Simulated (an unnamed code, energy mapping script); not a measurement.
**Spin model of MnI2 in the CdI2 structure from collinear orders**

Wanted: the magnetic order of MnI2 in the CdI2 structure, its couplings and an estimate of its ordering temperature, by PBEsol+U (4.4 eV).

Main program and level: unnamed code; PBEsol with U = 4.4 eV on Mn d, ortho-atomic projectors; plane waves, U on orthogonalised atomic orbitals unless named otherwise, collinear spin, no spin–orbit coupling.

## Step 1: The structure

The structure is trigonal, space group P-3m1 (No. 164). The conventional cell has a = 4.150 Å, b = 4.150 Å, c = 6.801 Å, α = 90.00°, β = 90.00°, γ = 120.00°. Nearest to Mn lie 6 I at 2.93 Å. Nearest to I lie 3 Mn at 2.93 Å. CdI2 prototype, lattice guessed from radii. Farther neighbours and most contacts between anions are not listed.

This cell was built for the study (CdI2 prototype, lattice guessed from radii), not taken from an experiment; the compound need not form in this structure.

The cell was relaxed beforehand in the unnamed code under PBE with U = 4.6 eV on Mn d, ortho-atomic projectors, D3(BJ) dispersion, from parallel moments.

A Hubbard U penalises fractional filling of the shell. It raises the cost of virtual hops to the neighbours, so couplings that rest on such hops usually weaken.

## Step 2: Probe run

One run in the crystal's own cell, under PBEsol with U = 4.4 eV on Mn d, ortho-atomic projectors, shows which elements keep a moment. Transition or f elements with 0.3 μB or more enter the spin model; moments induced on other atoms do not.

File input.yaml:

```yaml
crystal:
  lattice:
    - [4.149875062, 0.0, 0.0]
    - [-2.074937531, 3.593897226, 0.0]
    - [0.0, 0.0, 6.801329471]
  atoms:
    - { symbol: Mn, position: [0.0, 0.0, 0.0], spin: 4.5 }
    - { symbol: I, position: [0.333333333, 0.666666667, 0.247912419] }
    - { symbol: I, position: [0.666666667, 0.333333333, 0.752087581] }
magnetization:
  spin_polarized: true
kpoints:
  mp_grid: { grid: [7, 7, 4] }
hamiltonian:
  xc: pbesol
  hubbard:
    sites: [{ species: Mn, l: d, u_eff: 4.4 }]
    projectors: ortho-atomic
scf:
  occupations: { method: fermi_dirac, width: 0.05 }
output:
  eigenvalues: true
```

The run is started by

```bash
dft run input.yaml --threads 4 --pin off --max-ram 8192MiB --backend cpu --events-out ev --progress --plain --runs-dir out
```

Numbers of over 12 decimals in the logs are rounded to 6 here.

The program printed:

```text
Engine: dft, aarch64-unknown-linux-gnu
Pseudopotentials: kind: paw
Pseudopotential: Mn, paw, valence charge 15, recommended cutoff 420 eV (normal), Mn.paw
Pseudopotential: I, paw, valence charge 17, recommended cutoff 420 eV (normal), I.paw
Functional definition: PBEsol
  exchange = pbesol_x
  correlation = pbesol_c
Crystal: 3 atoms, lattice volume = 101.437 Å³
Basis set: ecut = 420 eV, 1973 PW (Γ)
Bands: 33, of which v1, the nominal top of the filled ones, is band 25 counted from 1 (24 counted from 0)
Symmetry: 12 space group operations
Space group: P-3m1 (ITA 164), of the structure as read, at distance tolerance 4.7e-5 Å
Magnetic group: BNS 164.85 (UNI 1315), of the structure as read, at distance tolerance 4.7e-5 Å
k-points: 28 of 196
Non-local potential: Mn, projectors of the file, l = 0: 3, l = 1: 2, l = 2: 3, l = 3: 1
Non-local potential: I, projectors of the file, l = 0: 2, l = 1: 2, l = 2: 2, l = 3: 2
PAW form: soft (Blöchl's): semilocal exchange-correlation on the pseudo side does not see the compensation charge
PAW frozen core: Mn, regenerated for the run's functional, and the local potential with it (the file was generated under x = pbe(κ = 0.804, μ = 0.219515), c = pbe(β = 0.066725))
PAW frozen core: I, regenerated for the run's functional, and the local potential with it (the file was generated under x = pbe(κ = 0.804, μ = 0.219515), c = pbe(β = 0.066725))
PAW one-centre angular grid: Mn, 590 points (default); XC on 64 Gauss nodes
PAW one-centre angular grid: I, 590 points (default); XC on 64 Gauss nodes
Initial density: superposition of atomic densities (chi_scale 0.1, normalization cell, long waves kept (reshape's long-wave potential 0.12 eV rms))
Starting moments: Σ|m| = 4.5 μB on 1 of 3 sites
Initial wavefunctions: pseudopotential atomic-orbital guess
Functional: x = pbesol(κ = 0.804, μ = 0.123457), c = pbesol(β = 0.046)
SCF iter   1: F=—  HF=-18735.377184 eV  |F-HF|=—  |Δ(HF+E_count)|=         —  Δρ=7.88e-2 (↑4.26e-2 ↓7.88e-2)  dr2=2.47e1  dr2_m=3.45e-1  M=4.260 μB ∫|m|=4.260 μB  β_m=0.30  ethr=3.10e-3  ⟨swp⟩=8.1  Hψ=8640  notcnv=0  defer=3
preconditioner: auto → Kerker (q_TF=auto, 2.417 Å⁻¹)  [metal: Δε(μ)=0.013 eV  Ē_g=9.731 eV  σ=0.050 eV  W_gap=0.07  n_scr=22 (ndim 8)  ℏωp=16.9 eV  f_vac=0.079  D(μ)=6.61/eV (n_scr^D=66)]
spin=Collinear: Kerker preconditioning applied to the charge; magnetization (m = ρ↑ − ρ↓) channel mixes plain (no charge-response kernel on spin).
SCF iter   2: F=—  HF=-18733.574988 eV  |F-HF|=—  |Δ(HF+E_count)|=    1.80e0  Δρ=1.98e-2 (↑1.98e-2 ↓1.86e-2)  dr2=1.53e0  dr2_m=2.06e-1  M=5.000 μB ∫|m|=5.000 μB  β_m=1.00  ethr=3.10e-3  ⟨swp⟩=3.8  Hψ=4488  notcnv=0  defer=78
[...]
SCF iter   9: F=—  HF=-18733.606959 eV  |F-HF|=—  |Δ(HF+E_count)|=   6.07e-5  Δρ=2.69e-5 (↑2.69e-5 ↓2.60e-5)  dr2=4.79e-6  dr2_m=3.50e-9  M=5.000 μB ∫|m|=5.002 μB  β_m=0.93  ethr=8.44e-8  ⟨swp⟩=2.0  Hψ=2330  notcnv=0  defer=108
SCF iter  10: F=—  HF=-18733.606968 eV  |F-HF|=—  |Δ(HF+E_count)|=   8.70e-6  Δρ=1.21e-5 (↑1.21e-5 ↓7.25e-6)  dr2=4.12e-7  dr2_m=2.98e-8  M=5.000 μB ∫|m|=5.002 μB  β_m=0.97  ethr=9.78e-9  ⟨swp⟩=3.0  Hψ=3109  notcnv=0  defer=108
iter 11 met the thresholds in force, and the SCF goes on: an eigenvalue changes by 0.85 meV, over its tolerance of 0.50 meV (output.eigenvalues, Limitations)
SCF iter  11: F=-18733.606968 eV  HF=-18733.606968 eV  |F-HF|=4.20e-8  |Δ(HF+E_count)|=   6.20e-7  Δρ=3.52e-6 (↑3.52e-6 ↓3.17e-6)  dr2=6.39e-8  dr2_m=1.06e-10  M=5.000 μB ∫|m|=5.002 μB  β_m=0.98  ethr=2.04e-10  ⟨swp⟩=11.5  Hψ=7885  notcnv=0
SCF iter  12: F=-18733.606968 eV  HF=-18733.606968 eV  |F-HF|=6.52e-9  |Δ(HF+E_count)|=   7.22e-8  Δρ=7.98e-7 (↑7.98e-7 ↓7.07e-7)  dr2=3.73e-9  dr2_m=4.99e-11  M=5.000 μB ∫|m|=5.002 μB  ethr=1.30e-10  ⟨swp⟩=1.9  Hψ=4969  notcnv=0
SCF 1 converged in 12 iterations: F = -18733.606968 eV  dr2 = 3.73e-9
[...]
SCF converged after 12 iterations
an eigenvalue changed by more than its tolerance at an iteration that met the thresholds in force, so the SCF went on 1 time: the last check found none over its tolerance
Magnetization: 5.0000 μB (27.0000 up, 22.0000 down)
Absolute magnetization: 5.0014 μB (∫|ρ↑−ρ↓|, with the PAW one-centre terms)
Spin contamination: 0.0136 ħ² per cell (⟨S²⟩ above its minimum at these occupations)
Per-site moments (μB) at R_I (Å): [(4.654202, 1.208529), (0.035805, 1.208529), (0.035805, 1.208529)]
Free energy (F): -18733.606968 eV
Harris-Foulkes:  -18733.606968 eV  (|F-HF|=6.52e-9)
Internal energy: -18733.606968 eV  (E = F + TS)
E sigma→0 (E₀):  -18733.606968 eV
Fermi energy:    7.576928 eV
--- Per-component energies (eV) ---
  E_band       = -1120.809786
  E_kinetic    = 673.853992
  E_local      = -6853.297135  (includes V_loc(G=0)·N_el)
  E_nonlocal   = 77.392219
  E_hartree    = 3264.929164
  E_xc         = -362.475875
  E_vxc        = -395.651182  (∫ρ·V_xc dr)
  E_hubbard    = 0.540787  (on-site DFT+U / exact-exchange correction)
  E_vhub       = -10.471812  (the Hubbard potential's part of the band-sum identity)
  E_paw        = -10750.867536  (= ΣΔE_a)
  E_vpaw       = -1142.492031  (= ΣTr[D̂ρ^β])
  E_aug_tail   = 0.000023  (compensation charges beyond the density's cutoff)
  E_ewald      = -4784.676542
  E_core_change = 0.993934  (= ΣΔE_core)
  E_smearing   = -0.000000  (= −TS)
  E_closure    = 0.000000  (closes the sum)
  Σ components = -18733.606968   (vs F -18733.606968, Δ=0.00e0)
--- Band table (eV; the first three rows and the last of 56) ---
  k-point 0 ↑: bands = [... 21 lower, 2.4457, 5.6959, 5.6959, 5.7943, 6.0436, 6.0436, 9.0749, 10.3475, ... 4 higher]
  k-point 1 ↑: bands = [... 21 lower, 2.7168, 5.0593, 5.6227, 5.6227, 6.1302, 6.1302, 9.7193, 10.4150, ... 4 higher]
  k-point 2 ↑: bands = [... 21 lower, 3.2399, 4.1875, 5.5687, 5.5687, 6.1979, 6.1979, 10.3405, 10.4333, ... 4 higher]
  k-point 27 ↓: bands = [... 21 lower, 5.0531, 9.6279, 9.7032, 9.7710, 9.9679, 10.0472, 11.2872, 11.8866, ... 4 higher]
Occupation matrices written to <dir>
```

The job ended after 4.1 s (4 threads of Arm Neoverse V2, shared host; peak memory 0.51 GiB).

In the SCF lines HF is the Harris–Foulkes energy and dr2 the Hartree energy of the density residual, in eV; the loop may stop once dr2 is under the threshold and the program's other checks hold. Hψ counts applications of the Hamiltonian.

Spin moment in the sphere by atom:

| atom | spin moment in the sphere (μB) |
| --- | --- |
| Mn1 | 4.65 |
| I2 | 0.04 |
| I3 | 0.04 |

The run ends ferromagnetic; Mn carries the moments.

## Step 3: Seed run in the crystal's own cell

A corrected shell can settle in several orbital fillings. One parallel run, with an occupation width a fifth wider than the orders use, therefore is to supply the occupation matrices. All orders start from them.

input.yaml: that of step 2 with these lines changed.

```diff
@@ -19,3 +19,3 @@
 scf:
-  occupations: { method: fermi_dirac, width: 0.05 }
+  occupations: { method: fermi_dirac, width: 0.036 }
 output:
```

The program printed:

```text
[...]
Crystal: 3 atoms, lattice volume = 101.437 Å³
Basis set: ecut = 420 eV, 1973 PW (Γ)
Bands: 33, of which v1, the nominal top of the filled ones, is band 25 counted from 1 (24 counted from 0)
Symmetry: 12 space group operations
[...]
k-points: 28 of 196
[...]
Starting moments: Σ|m| = 4.5 μB on 1 of 3 sites
[...]
SCF iter   1: F=—  HF=-18735.364036 eV  |F-HF|=—  |Δ(HF+E_count)|=         —  Δρ=7.72e-2 (↑4.26e-2 ↓7.72e-2)  dr2=2.41e1  dr2_m=3.18e-1  M=4.302 μB ∫|m|=4.302 μB  β_m=0.30  ethr=3.10e-3  ⟨swp⟩=8.1  Hψ=8591  notcnv=0
[...]
SCF iter  12: F=-18733.606968 eV  HF=-18733.606968 eV  |F-HF|=6.66e-9  |Δ(HF+E_count)|=   7.94e-8  Δρ=7.68e-7 (↑7.68e-7 ↓7.02e-7)  dr2=3.60e-9  dr2_m=4.32e-11  M=5.000 μB ∫|m|=5.002 μB  ethr=1.24e-10  ⟨swp⟩=1.9  Hψ=4915  notcnv=0
SCF 1 converged in 12 iterations: F = -18733.606968 eV  dr2 = 3.60e-9
[...]
SCF converged after 12 iterations
[...]
Magnetization: 5.0000 μB (27.0000 up, 22.0000 down)
Absolute magnetization: 5.0014 μB (∫|ρ↑−ρ↓|, with the PAW one-centre terms)
[...]
Per-site moments (μB) at R_I (Å): [(4.654202, 1.208529), (0.035805, 1.208529), (0.035805, 1.208529)]
Free energy (F): -18733.606968 eV
[...]
Internal energy: -18733.606968 eV  (E = F + TS)
E sigma→0 (E₀):  -18733.606968 eV
Fermi energy:    7.579091 eV
[...]
--- Band table (eV; the first three rows and the last of 56) ---
  k-point 0 ↑: bands = [... 21 lower, 2.4457, 5.6959, 5.6959, 5.7943, 6.0436, 6.0436, 9.0749, 10.3475, ... 4 higher]
  k-point 1 ↑: bands = [... 21 lower, 2.7168, 5.0593, 5.6227, 5.6227, 6.1302, 6.1302, 9.7192, 10.4150, ... 4 higher]
  k-point 2 ↑: bands = [... 21 lower, 3.2399, 4.1875, 5.5687, 5.5687, 6.1979, 6.1979, 10.3405, 10.4333, ... 4 higher]
  k-point 27 ↓: bands = [... 21 lower, 5.0531, 9.6280, 9.7032, 9.7710, 9.9679, 10.0472, 11.2872, 11.8866, ... 4 higher]
Occupation matrices written to <dir>
```

Wall time 3.7 s (4 threads); peak memory 0.51 GiB; 13 s of CPU time.

This step gave:

| Property | Result |
| --- | --- |
| final state | ferromagnetic |
| electrons in the corrected shells | 5.252 e |
| largest moment | 4.654 μB |

## Step 4: Parallel start in cell A (6 atoms)

The parallel order is the zero of energy for this cell and mesh.

File input.yaml:

```yaml
crystal:
  lattice:
    - [-4.149875062, 0.0, 0.0]
    - [0.0, 0.0, -6.801329471]
    - [0.0, -7.187794452, 0.0]
  atoms:
    - { symbol: Mn, position: [0.5, 0.0, 0.5], spin: 4.5 }
    - { symbol: Mn, position: [0.0, 0.0, 0.0], spin: 4.5 }
    - { symbol: I, position: [0.500000001, 0.752087581, 0.166666666] }
    - { symbol: I, position: [0.0, 0.752087581, 0.666666666] }
    - { symbol: I, position: [0.0, 0.247912419, 0.333333334] }
    - { symbol: I, position: [0.499999999, 0.247912419, 0.833333334] }
magnetization:
  spin_polarized: true
kpoints:
  mp_grid: { grid: [6, 4, 4] }
hamiltonian:
  xc: pbesol
  hubbard:
    sites:
      - { species: Mn, l: d, u_eff: 4.4 }
      - { site: 0, l: d, u_eff: 4.4, starting_ns: [{ spin: up, occupation_matrix: mn1_major }, { spin: down, occupation_matrix: mn1_minor }] }
      - { site: 1, l: d, u_eff: 4.4, starting_ns: [{ spin: up, occupation_matrix: mn1_major }, { spin: down, occupation_matrix: mn1_minor }] }
    projectors: ortho-atomic
    occupation_matrices:
      mn1_major:
        matrix:
          - [0.999, 0.0, 0.0, 0.0, 0.0]
          - [0.0, 0.998, 0.0, 0.0, -0.001]
          - [0.0, 0.0, 0.998, -0.001, 0.0]
          - [0.0, 0.0, -0.001, 0.998, 0.0]
          - [0.0, -0.001, 0.0, 0.0, 0.998]
      mn1_minor:
        matrix:
          - [0.017, 0.0, 0.0, 0.0, 0.0]
          - [0.0, 0.075, 0.0, 0.0, 0.041]
          - [0.0, 0.0, 0.075, 0.041, 0.0]
          - [0.0, 0.0, 0.041, 0.046, 0.0]
          - [0.0, 0.041, 0.0, 0.0, 0.046]
scf:
  occupations: { method: fermi_dirac, width: 0.03 }
output:
  eigenvalues: true
  write_density: true
  write_potential: true
  elf: true
  volumetric_format: npy
```

The program printed:

```text
[...]
Crystal: 6 atoms, lattice volume = 202.873 Å³
Basis set: ecut = 420 eV, 3951 PW (Γ)
Bands: 65, of which v1, the nominal top of the filled ones, is band 49 counted from 1 (48 counted from 0)
Symmetry: 8 space group operations
[...]
k-points: 40 of 96
[...]
Starting moments: Σ|m| = 9 μB on 2 of 6 sites
[...]
SCF iter   1: F=—  HF=-37470.967111 eV  |F-HF|=—  |Δ(HF+E_count)|=         —  Δρ=6.97e-2 (↑4.25e-2 ↓6.97e-2)  dr2=4.18e1  dr2_m=4.35e-1  M=9.298 μB ∫|m|=9.298 μB  β_m=0.30  ethr=3.10e-3  ⟨swp⟩=7.9  Hψ=21521  notcnv=0  defer=11
[...]
SCF iter  12: F=-37467.213676 eV  HF=-37467.213676 eV  |F-HF|=1.45e-8  |Δ(HF+E_count)|=   1.78e-7  Δρ=8.02e-7 (↑8.02e-7 ↓7.82e-7)  dr2=8.42e-9  dr2_m=8.25e-11  M=10.000 μB ∫|m|=10.004 μB  ethr=9.05e-11  ⟨swp⟩=2.0  Hψ=14977  notcnv=0
SCF 1 converged in 12 iterations: F = -37467.213676 eV  dr2 = 8.42e-9
[...]
SCF converged after 12 iterations
[...]
Magnetization: 10.0000 μB (54.0000 up, 44.0000 down)
Absolute magnetization: 10.0028 μB (∫|ρ↑−ρ↓|, with the PAW one-centre terms)
[...]
Per-site moments (μB) at R_I (Å): [(4.654196, 1.208529), (4.654196, 1.208529), (0.035807, 1.208529), (0.035807, 1.208529), (0.035807, 1.208529), (0.035807, 1.208529)]
Free energy (F): -37467.213676 eV
[...]
Internal energy: -37467.213676 eV  (E = F + TS)
E sigma→0 (E₀):  -37467.213676 eV
Fermi energy:    7.569544 eV
[...]
--- Specified on-site occupations, and those of the state reported ---
  electrons in the specified blocks: 10.5000 specified, 10.5031 found
  site 0 (l=d) ↑: largest change of an orbital's occupation 0.0006; electrons 4.9910 specified, 4.9916 found; spectral distance 0.0009
[...]
site 0 (l=d) ↓: largest change of an orbital's occupation 0.0006; electrons 0.2590 specified, 0.2599 found; spectral distance 0.0009
[...]
--- Band table (eV; the first three rows and the last of 80) ---
  k-point 0 ↑: bands = [... 45 lower, 3.7843, 4.3510, 5.4128, 5.6959, 5.6959, 5.7943, 6.0343, 6.0437, ... 12 higher]
  k-point 1 ↑: bands = [... 45 lower, 3.8506, 4.5116, 4.9127, 5.4119, 5.4604, 5.6172, 5.9276, 6.0579, ... 12 higher]
  k-point 2 ↑: bands = [... 45 lower, 3.8092, 4.5205, 4.5205, 4.9224, 4.9224, 5.8574, 5.8574, 6.1058, ... 12 higher]
  k-point 39 ↓: bands = [... 45 lower, 9.0624, 9.6741, 9.6741, 9.7136, 9.7136, 10.0749, 10.0749, 10.0957, ... 12 higher]
Occupation matrices written to <dir>
```

Wall time 25 s (4 threads); peak memory 1.2 GiB; 97 s of CPU time.

Spin moment in the sphere by atom:

```csv
atom,spin moment in the sphere (μB)
Mn1,4.65
Mn2,4.65
I3,0.04
I4,0.04
I5,0.04
I6,0.04
```

The run ends ferromagnetic.

Spin density in the bc plane at fractional x = 0.000, with atoms of Mn and I within 0.2 Å of it.

Ten even steps from '_' (0.0 e/Å³) to '@' (7.7 e/Å³), each cell a mean:
```
**::______________________________..==
..__________________________________..
______________________________________
______________________________________
______________________________________
______________________________________
______________________________________
______________________________________
______________________________________
______________________________________
______________________________________
______________________________________
______________________________________
______________________________________
______________________________________
______________________________________
______________________________________
______________________________________
--..________________________________::
@@--______________________________..**
```
Columns run along b (6.8 Å), rows up along c (7.2 Å). Atoms in or near the plane, at fractional coordinates: Mn at (0.00, 0.00), I at (0.75, 0.67), I at (0.25, 0.33).

ELF in the bc plane at fractional x = 0.000, with atoms of Mn and I within 0.2 Å of it. It is the smooth field of the valence electrons, not physical close to the nuclei.

Ten even steps from '0' (0.00) to '9' (0.87), each cell a mean:
```
9731100000000011148
5311100000012333124
1111100000146777521
1110000000478878863
2000000001687666775
2000000003887423676
2000000003886342577
2000000002787434676
1123444201588766774
1257787620268877752
2577777861025666421
3776446884001121100
4764235786100000001
5764335786100000001
4776446885000000001
2687777873000000001
1257888741000001111
3223555310000001113
7521111000000001137
9731100000000001159
```
Columns run along b (6.8 Å), rows up along c (7.2 Å). Atoms in or near the plane, at fractional coordinates: Mn at (0.00, 0.00), I at (0.75, 0.67), I at (0.25, 0.33).

(Continued in part 2 of 3.)

[Logs and program files are shortened in this print: banners, set-up blocks, solver, clock and traceback lines can be left out without a mark of their own.]

[Logs are printed without paths, hosts, clocks, repeated set-up lines and the standing remarks that a program may print on its own settings, such as how far it seeks lower states.]

[Hosts, paths, dates, database ids (printed as entryN), source tags and the programs' standing remarks are cut or masked in the printed files.]

[Where a cell is said to come from a database of computed structures, the database is the Materials Project.]
